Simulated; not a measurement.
# PbF2 (model cell, started as rutile): a soft mode frozen in

Which phase does PbF2 (model cell, started as rutile) fall into along its unstable mode, and how much energy does it gain?

Calculated with an electronic-structure code; DFT PBEsol, scalar-relativistic, plane waves, PAW.

Most raw output is cut from this account.

The structure was built from a prototype and need not be the compound's stable phase.

## (1) Starting point

It takes space group P4_2/mnm (No. 136, tetragonal). The conventional cell has a = 5.596 Å, b = 5.596 Å, c = 3.888 Å, α = 90.00°, β = 90.00°, γ = 90.00°. Pb has 6 F at 2.44 to 2.47 Å nearest. F has 3 Pb at 2.44 to 2.47 Å nearest. Farther neighbours and most contacts between anions are not listed.

As a file:

```cif
data_structure
_symmetry_space_group_name_H-M 'P4_2/mnm'
_symmetry_Int_Tables_number 136
_cell_length_a 5.5956
_cell_length_b 5.5956
_cell_length_c 3.8881
_cell_angle_alpha 90.000
_cell_angle_beta 90.000
_cell_angle_gamma 90.000
_cell_volume 121.74
loop_
_atom_site_label
_atom_site_type_symbol
_atom_site_symmetry_multiplicity
_atom_site_Wyckoff_symbol
_atom_site_fract_x
_atom_site_fract_y
_atom_site_fract_z
_atom_site_occupancy
Pb1 Pb 2 a 0.00000 0.00000 0.00000 1
F1 F 4 f 0.30773 0.30773 0.00000 1
```

## (2) Phonons on a q mesh

The cell comes from relaxations at this level that are not shown. The mesh has a single point along some directions, so zone-edge points there are not solved. Linear response on a 1×1×2 q mesh gives force constants as far as a supercell of that size would, and the tensors from the zone-centre run are typed in so that the long-range dipole term is interpolated apart.

The input, input.yaml:

```yaml
crystal:
  lattice:
    - [5.5955789177, 0.0, 0.0]
    - [0.0, 5.5955789177, 0.0]
    - [0.0, 0.0, 3.8880504769]
  atoms:
    - { symbol: Pb, position: [0.0, 0.0, 0.0] }
    - { symbol: Pb, position: [0.5, 0.5, 0.5] }
    - { symbol: F, position: [0.307730761, 0.307730761, 0.0] }
    - { symbol: F, position: [0.692269239, 0.692269239, 0.0] }
    - { symbol: F, position: [0.807730761, 0.192269239, 0.5] }
    - { symbol: F, position: [0.192269239, 0.807730761, 0.5] }
kpoints:
  mp_grid: { grid: [4, 4, 6] }
hamiltonian:
  xc: pbesol
scf:
  occupations: { method: fixed }
output:
  eigenvalues: true
phonons:
  method: dfpt
  qmesh: [1, 1, 2]
  temperatures: { t_max: 1000, t_step: 50 }
  qpath:
    path:
      - [[0.0, 0.0, 0.0], [0.0, 0.5, 0.0], [0.5, 0.5, 0.0], [0.0, 0.0, 0.0], [0.0, 0.0, 0.5], [0.0, 0.5, 0.5], [0.5, 0.5, 0.5], [0.0, 0.0, 0.5]]
      - [[0.0, 0.5, 0.0], [0.0, 0.5, 0.5]]
      - [[0.5, 0.5, 0.0], [0.5, 0.5, 0.5]]
    npoints: 10
  non_analytic_term:
    high_frequency_dielectric_tensor: [[3.0708, 0.0, 0.0], [0.0, 3.0708, 0.0], [0.0, 0.0, 3.2795]]
    born_effective_charges:
      - { species: Pb, tensor: [[2.8893, 0.4633, 0.0], [0.4633, 2.8893, 0.0], [0.0, 0.0, 3.5877]] }
      - { species: Pb, tensor: [[2.8893, -0.4633, 0.0], [-0.4633, 2.8893, 0.0], [0.0, 0.0, 3.5877]] }
      - { species: F, tensor: [[-1.4446, -0.9862, 0.0], [-0.9862, -1.4446, 0.0], [0.0, 0.0, -1.7939]] }
      - { species: F, tensor: [[-1.4446, -0.9862, 0.0], [-0.9862, -1.4446, 0.0], [0.0, 0.0, -1.7939]] }
      - { species: F, tensor: [[-1.4446, 0.9862, 0.0], [0.9862, -1.4446, 0.0], [0.0, 0.0, -1.7939]] }
      - { species: F, tensor: [[-1.4446, 0.9862, 0.0], [0.9862, -1.4446, 0.0], [0.0, 0.0, -1.7939]] }
    source: "zone-centre run at this cell"
```

Launch:

```console
> dft run input.yaml --threads 8 --pin off --max-ram 14336MiB --backend cpu --events-out ev --progress --plain --runs-dir out
```

Run time: 18 s. Hardware: 8 threads of Arm Neoverse V2, shared host; peak memory 0.97 GiB.

Numbers from this step:

| Property | Result |
| --- | --- |
| gap on the k-mesh | 3.629 eV |
| volume per atom | 20.29 Å³ |
| sum-rule residual before enforcement | 2.00e-5 eV/Å² |
| point group | 4/mmm |
| highest optical mode at the zone centre (no LO-TO term) | 371.3 cm⁻¹ |
| lowest optical zone-centre mode | 39.56 cm⁻¹ |
| lowest mode on the q mesh (acoustic modes at Γ apart) | -59.57 cm⁻¹ |
| highest frequency at a solved wavevector (no LO-TO term at Γ) | 371.3 cm⁻¹ |

Frequencies (cm⁻¹) solved at each irreducible wavevector; negative means imaginary. Frequencies by wavevector, by row:

| q in reciprocal lattice units | star | mode 1 | mode 2 | mode 3 | mode 4 | mode 16 | mode 17 | mode 18 |
| --- | --- | --- | --- | --- | --- | --- | --- | --- |
| 0 0 0 | 1 | 0 | 0 | 0 | 39.6 | 221.8 | 292.6 | 371.3 |
| 0 0 -0.5 | 1 | -59.6 | -59.6 | 65.6 | 65.6 | 226.1 | 328 | 328 |

Symmetry leaves 2 wavevectors to solve. The lowest mode among them, the acoustic zeros apart, lies at q = (0, 0, -0.5) and is imaginary, 59.6i cm⁻¹, so the energy falls along it.

## (3) The mode frozen in, largest atomic shift 0 Å

The mode followed lies at q = (0, 0, -0.5) with frequency 59.6i cm⁻¹ and is 2-fold degenerate, the softest among the wavevectors solved. At small amplitude the distorted cell has space group no. 96 by a symmetry search on the positions. The undistorted cell that holds it gives the zero of energy on the same k mesh.

System of this step: PbF2 (model cell, started as rutile). Symmetry: P4_2/mnm, No. 136, tetragonal system. The conventional cell has a = 5.596 Å, b = 5.596 Å, c = 3.888 Å, α = 90.00°, β = 90.00°, γ = 90.00°. Nearest to Pb lie 6 F at 2.44 to 2.47 Å. Nearest to F lie 3 Pb at 2.44 to 2.47 Å. Farther neighbours and most contacts between anions are not listed.

The input, input.yaml:

```yaml
crystal:
  lattice:
    - [5.5955789177, 0.0, 0.0]
    - [0.0, 5.5955789177, 0.0]
    - [0.0, 0.0, 7.7761009538]
  atoms:
    - { symbol: Pb, position: [0.0, 0.0, 0.0] }
    - { symbol: Pb, position: [0.0, 0.0, 0.5] }
    - { symbol: Pb, position: [0.5, 0.5, 0.25] }
    - { symbol: Pb, position: [0.5, 0.5, 0.75] }
    - { symbol: F, position: [0.307730761, 0.307730761, 0.0] }
    - { symbol: F, position: [0.307730761, 0.307730761, 0.5] }
    - { symbol: F, position: [0.692269239, 0.692269239, 0.0] }
    - { symbol: F, position: [0.692269239, 0.692269239, 0.5] }
    - { symbol: F, position: [0.807730761, 0.192269239, 0.25] }
    - { symbol: F, position: [0.807730761, 0.192269239, 0.75] }
    - { symbol: F, position: [0.192269239, 0.807730761, 0.25] }
    - { symbol: F, position: [0.192269239, 0.807730761, 0.75] }
kpoints:
  mp_grid: { grid: [4, 4, 4] }
hamiltonian:
  xc: pbesol
scf:
  occupations: { method: gaussian, width: 0.02 }
output:
  forces: true
  stress: true
  eigenvalues: true
```

Run time: 2.1 s. Hardware: 8 threads; peak memory 1.1 GiB.

This step gave:

```yaml
pressure: -0.003758 GPa
gap_on_the_k_mesh: 3.620 eV
energy_from_the_undistorted_cell: 0 meV/atom
```

At this level the gap is 3.62 eV on the k-mesh of the self-consistent run, which can miss the band edges.

## (4) The mode frozen in, largest atomic shift 0.32 Å

The atoms are moved along the unstable eigenvector, the largest shift by 0.32 Å, with the cell fixed.

The input, input.yaml:

```yaml
crystal:
  lattice:
    - [5.5955789177, 0.0, 0.0]
    - [0.0, 5.5955789177, 0.0]
    - [0.0, 0.0, 7.7761009538]
  atoms:
    - { symbol: Pb, position: [-0.0079427055, 0.0079427055, 0.0] }
    - { symbol: Pb, position: [0.0079427055, -0.0079427055, 0.5] }
    - { symbol: Pb, position: [0.5079427055, 0.5079427055, 0.25] }
    - { symbol: Pb, position: [0.4920572945, 0.4920572945, 0.75] }
    - { symbol: F, position: [0.3308032295, 0.2846582925, 0.0337959966] }
    - { symbol: F, position: [0.2846582925, 0.3308032295, 0.4662040034] }
    - { symbol: F, position: [0.7153417075, 0.6691967705, -0.0337959966] }
    - { symbol: F, position: [0.6691967705, 0.7153417075, 0.5337959966] }
    - { symbol: F, position: [0.7846582925, 0.1691967705, 0.2837959966] }
    - { symbol: F, position: [0.8308032295, 0.2153417075, 0.7162040034] }
    - { symbol: F, position: [0.1691967705, 0.7846582925, 0.2162040034] }
    - { symbol: F, position: [0.2153417075, 0.8308032295, 0.7837959966] }
kpoints:
  mp_grid: { grid: [4, 4, 4] }
hamiltonian:
  xc: pbesol
scf:
  occupations: { method: gaussian, width: 0.02 }
output:
  forces: true
  stress: true
  eigenvalues: true
```

The job ended after 2.6 s (8 threads; peak memory 0.94 GiB).

Numbers from this step:

```
pressure                         : -0.6415 GPa
gap on the k-mesh                : 3.806 eV
energy from the undistorted cell : -4.045 meV/atom
```

The energy, extrapolated to zero smearing, is -4.04 meV/atom against the undistorted cell.

The run ends at a pressure of -0.64 GPa, with forces up to 0.13 eV/Å.

## (5) Energy along the mode, all amplitudes (two of the runs are shown above)

An imaginary frequency means negative curvature, so the energy should fall and then rise again as anharmonic terms take over.

This step gave:

```
depth at the lowest point sampled  : 4.045 meV/atom
largest atomic shift at that point : 0.32 Å
```

Table of energy from the parent by largest atomic shift:

| largest atomic shift (Å) | energy from the parent (meV/atom) |
| --- | --- |
| 0.000 | 0 |
| 0.040 | -0.158 |
| 0.080 | -0.611 |
| 0.140 | -1.71 |
| 0.220 | -3.36 |
| 0.320 | -4.04 |
| 0.450 | 1.44 |
| 0.600 | 22.8 |

Displacement at unit largest shift by atom:

| atom | x (Å) | y (Å) | z (Å) | size |
| --- | --- | --- | --- | --- |
| Pb1 | -0.139 | 0.139 | 0.000 | 0.197 |
| Pb2 | 0.139 | -0.139 | 0.000 | 0.197 |
| Pb3 | 0.139 | 0.139 | 0.000 | 0.197 |
| Pb4 | -0.139 | -0.139 | 0.000 | 0.197 |
| F5 | 0.403 | -0.403 | 0.821 | 0.999 |
| F6 | -0.403 | 0.403 | -0.821 | 0.999 |
| F7 | 0.403 | -0.403 | -0.821 | 0.999 |
| F8 | -0.403 | 0.403 | 0.821 | 0.999 |
| F9 | -0.403 | -0.403 | 0.821 | 0.999 |
| F10 | 0.403 | 0.403 | -0.821 | 0.999 |
| F11 | -0.403 | -0.403 | -0.821 | 0.999 |
| F12 | 0.403 | 0.403 | 0.821 | 0.999 |

The lowest of the steps tried is at 0.32 Å, 4.04 meV/atom below the parent; the bottom of the well need not coincide with a step.

## (6) Relaxing from the distorted cell

Starting from the lowest point found, all atoms and the cell are let go, so that strain and other modes of the same symmetry can join in.

input.yaml: that of step 4 with these lines changed.

```diff
@@ -23,3 +23,3 @@
 scf:
-  occupations: { method: gaussian, width: 0.02 }
+  occupations: { method: fixed }
 output:
@@ -28 +28,6 @@
   eigenvalues: true
+relax:
+  adjacent_minimum: "off"
+  f_tol: 0.002
+  max_steps: 120
+  cell: { stress_tol: 0.03 }
```

It took 45 s on 8 threads; peak memory 1.1 GiB; 5.6 min of CPU time.

Step by step:

| step | energy less that of the first step (eV) | largest force component (eV/Å) | pressure (GPa) | volume (Å³) |
| --- | --- | --- | --- | --- |
| 1 | 0.0000 | 0.0900 | -0.64 | 243.47 |
| 2 | -0.0853 | 0.0904 | 0.30 | 234.76 |
| 3 | -0.1622 | 0.1244 | -1.03 | 223.32 |
| 4 | -0.1769 | 0.0473 | 0.10 | 222.24 |
| 5 | -0.1858 | 0.0252 | -0.08 | 221.56 |
| 6 | -0.1899 | 0.0034 | 0.03 | 220.94 |
| 7 | -0.1910 | 0.0020 | -0.01 | 220.62 |
| 8* | -0.1667 | 0.0019 | -0.28 | 220.62 |
| 9 | -0.1896 | 0.0075 | 0.24 | 214.04 |
| 10 | -0.1840 | 0.0025 | -0.01 | 216.77 |
| 11 | -0.1844 | 0.0002 | 0.00 | 216.64 |
| 12* | -0.1746 | 0.0003 | -0.07 | 216.64 |
| 13 | -0.1783 | 0.0035 | 0.02 | 215.54 |
| 14 | -0.1782 | 0.0012 | -0.01 | 215.60 |
| 15* | -0.1753 | 0.0012 | -0.02 | 215.60 |

Relaxation steps marked * repeat the geometry before them on a plane-wave basis chosen anew for their cell, so energy and pressure can jump there.

The run keeps the 8 symmetry operations that it works with, so distortions that break them were not tested.

| conventional cell, symmetrised | before | after | change |
| --- | --- | --- | --- |
| a (Å) | 5.596 | 5.182 | -7.4 % |
| b (Å) | 5.596 | 5.182 | -7.4 % |
| c (Å) | 7.776 | 8.028 | +3.2 % |
| volume (Å³/atom) | 20.29 | 17.97 | -11.4 % |

The atoms that moved most (Å, as changes of fractional coordinates times the final cell):

| atom | dx | dy | dz | length |
| --- | --- | --- | --- | --- |
| F9 | -0.103 | -0.158 | 0.120 | 0.224 |
| F5 | 0.158 | -0.103 | 0.120 | 0.224 |
| F11 | -0.158 | -0.103 | -0.120 | 0.224 |
| F10 | 0.158 | 0.103 | -0.120 | 0.224 |
| F6 | -0.103 | 0.158 | -0.120 | 0.224 |
| F8 | -0.158 | 0.103 | 0.120 | 0.224 |
| F7 | 0.103 | -0.158 | -0.120 | 0.224 |
| F12 | 0.103 | 0.158 | 0.120 | 0.224 |

Final coordinates:

```xyz
12
Lattice="5.1823 0.0000 0.0000 0.0000 5.1823 0.0000 0.0000 0.0000 8.0280" Properties=species:S:1:pos:R:3 pbc="T T T"
Pb   -0.1883    0.1883    0.0000
Pb    0.1883   -0.1883    4.0140
Pb    2.7795    2.7795    2.0070
Pb    2.4028    2.4028    6.0210
F     1.8728    1.3719    0.3910
F     1.3719    1.8728    3.6230
F     3.8104    3.3095   -0.3910
F     3.3095    3.8104    4.4050
F     3.9631    0.7184    2.3980
F     4.4639    1.2192    5.6300
F     0.7184    3.9631    1.6160
F     1.2192    4.4639    6.4120
```

Numbers from this step:

| Property | Result |
| --- | --- |
| pressure | -0.01948 GPa |
| gap on the k-mesh | 4.141 eV |
| volume per atom | 17.97 Å³ |

The distorted start has space group P4_32_12; the relaxation ends in P4_32_12.

## (7) The phases reached

The phases reached along the modes that were followed are set side by side.

Energies are those of the first relaxation, on the mesh of the frozen mode; space group, volume and gap are those of the last relaxation. Phases, by row:

| mode frozen in | space group | energy from parent (meV/atom) | volume (Å³/atom) | gap on mesh (eV) | lowest zone-centre optical mode (cm⁻¹) | largest shift (Å) |
| --- | --- | --- | --- | --- | --- | --- |
| parent | P4_2/mnm | 0 | 20.29 | 3.629 | – | – |
| q = (0, 0, -0.5), 60i cm⁻¹ | Cmcm | -5.13 | 19.54 | 3.716 | – | 0.324 |
| q = (0, 0, -0.5), 60i cm⁻¹ | P4_12_12 | -18.65 | 17.97 | 4.141 | – | 0.529 |
| q = (0, 0, -0.5), 60i cm⁻¹ | P4_32_12 | -18.65 | 17.97 | 4.141 | – | 0.529 |

## (8) Results

```json
{
  "unstable mode of the parent": "q = (0, 0, -0.5), 60i cm⁻¹",
  "depth at the lowest point sampled": "4.04 meV/atom",
  "largest atomic shift at that point": "0.32 Å",
  "space group reached (within 0.01 Å)": "P4_32_12",
  "energy gained over the parent (first relaxation, on the mesh of the frozen mode)": "18.7 meV/atom",
  "volume per atom, phase reached": "18.0 Å³",
  "gap on the k-mesh, phase reached": "4.14 eV"
}
```

In words: Along this mode the structure falls into P4_32_12, 18.7 meV/atom below the parent. At the parent's cell the well is 4.045 meV/atom deep on the steps tried, with its lowest point at a shift of 0.32 Å. Relaxing atoms and cell changes the gain by +14.61 meV/atom against the lowest step (energies at zero smearing). Most of the total comes from this relaxation. The modes of the phase reached were not computed on this path. Of the 3 patterns followed to their end from this parent, this one reaches the lowest energy. Each path keeps the symmetry of its pattern, so a lower phase may lie along a pattern not tried. The q mesh is too sparse to interpolate, so only the solved wavevectors are given. The program warns that the interpolation holds no quadrupole term, so branches close to Γ can be off in this crystal. The volume moved by more than a tenth on the k mesh of the start, so the energy gain is rough. Spin-orbit coupling is left out, which can matter for the heavy elements here. The starting cell was built on a prototype and not taken from a measurement, so the phase need not exist.

[Logs are printed without paths, hosts, clocks, repeated set-up lines and the standing remarks that a program may print on its own settings, such as how far it seeks lower states.]

[Hosts, paths, dates, database ids (printed as entryN), source tags and the programs' standing remarks are cut or masked in the printed files.]
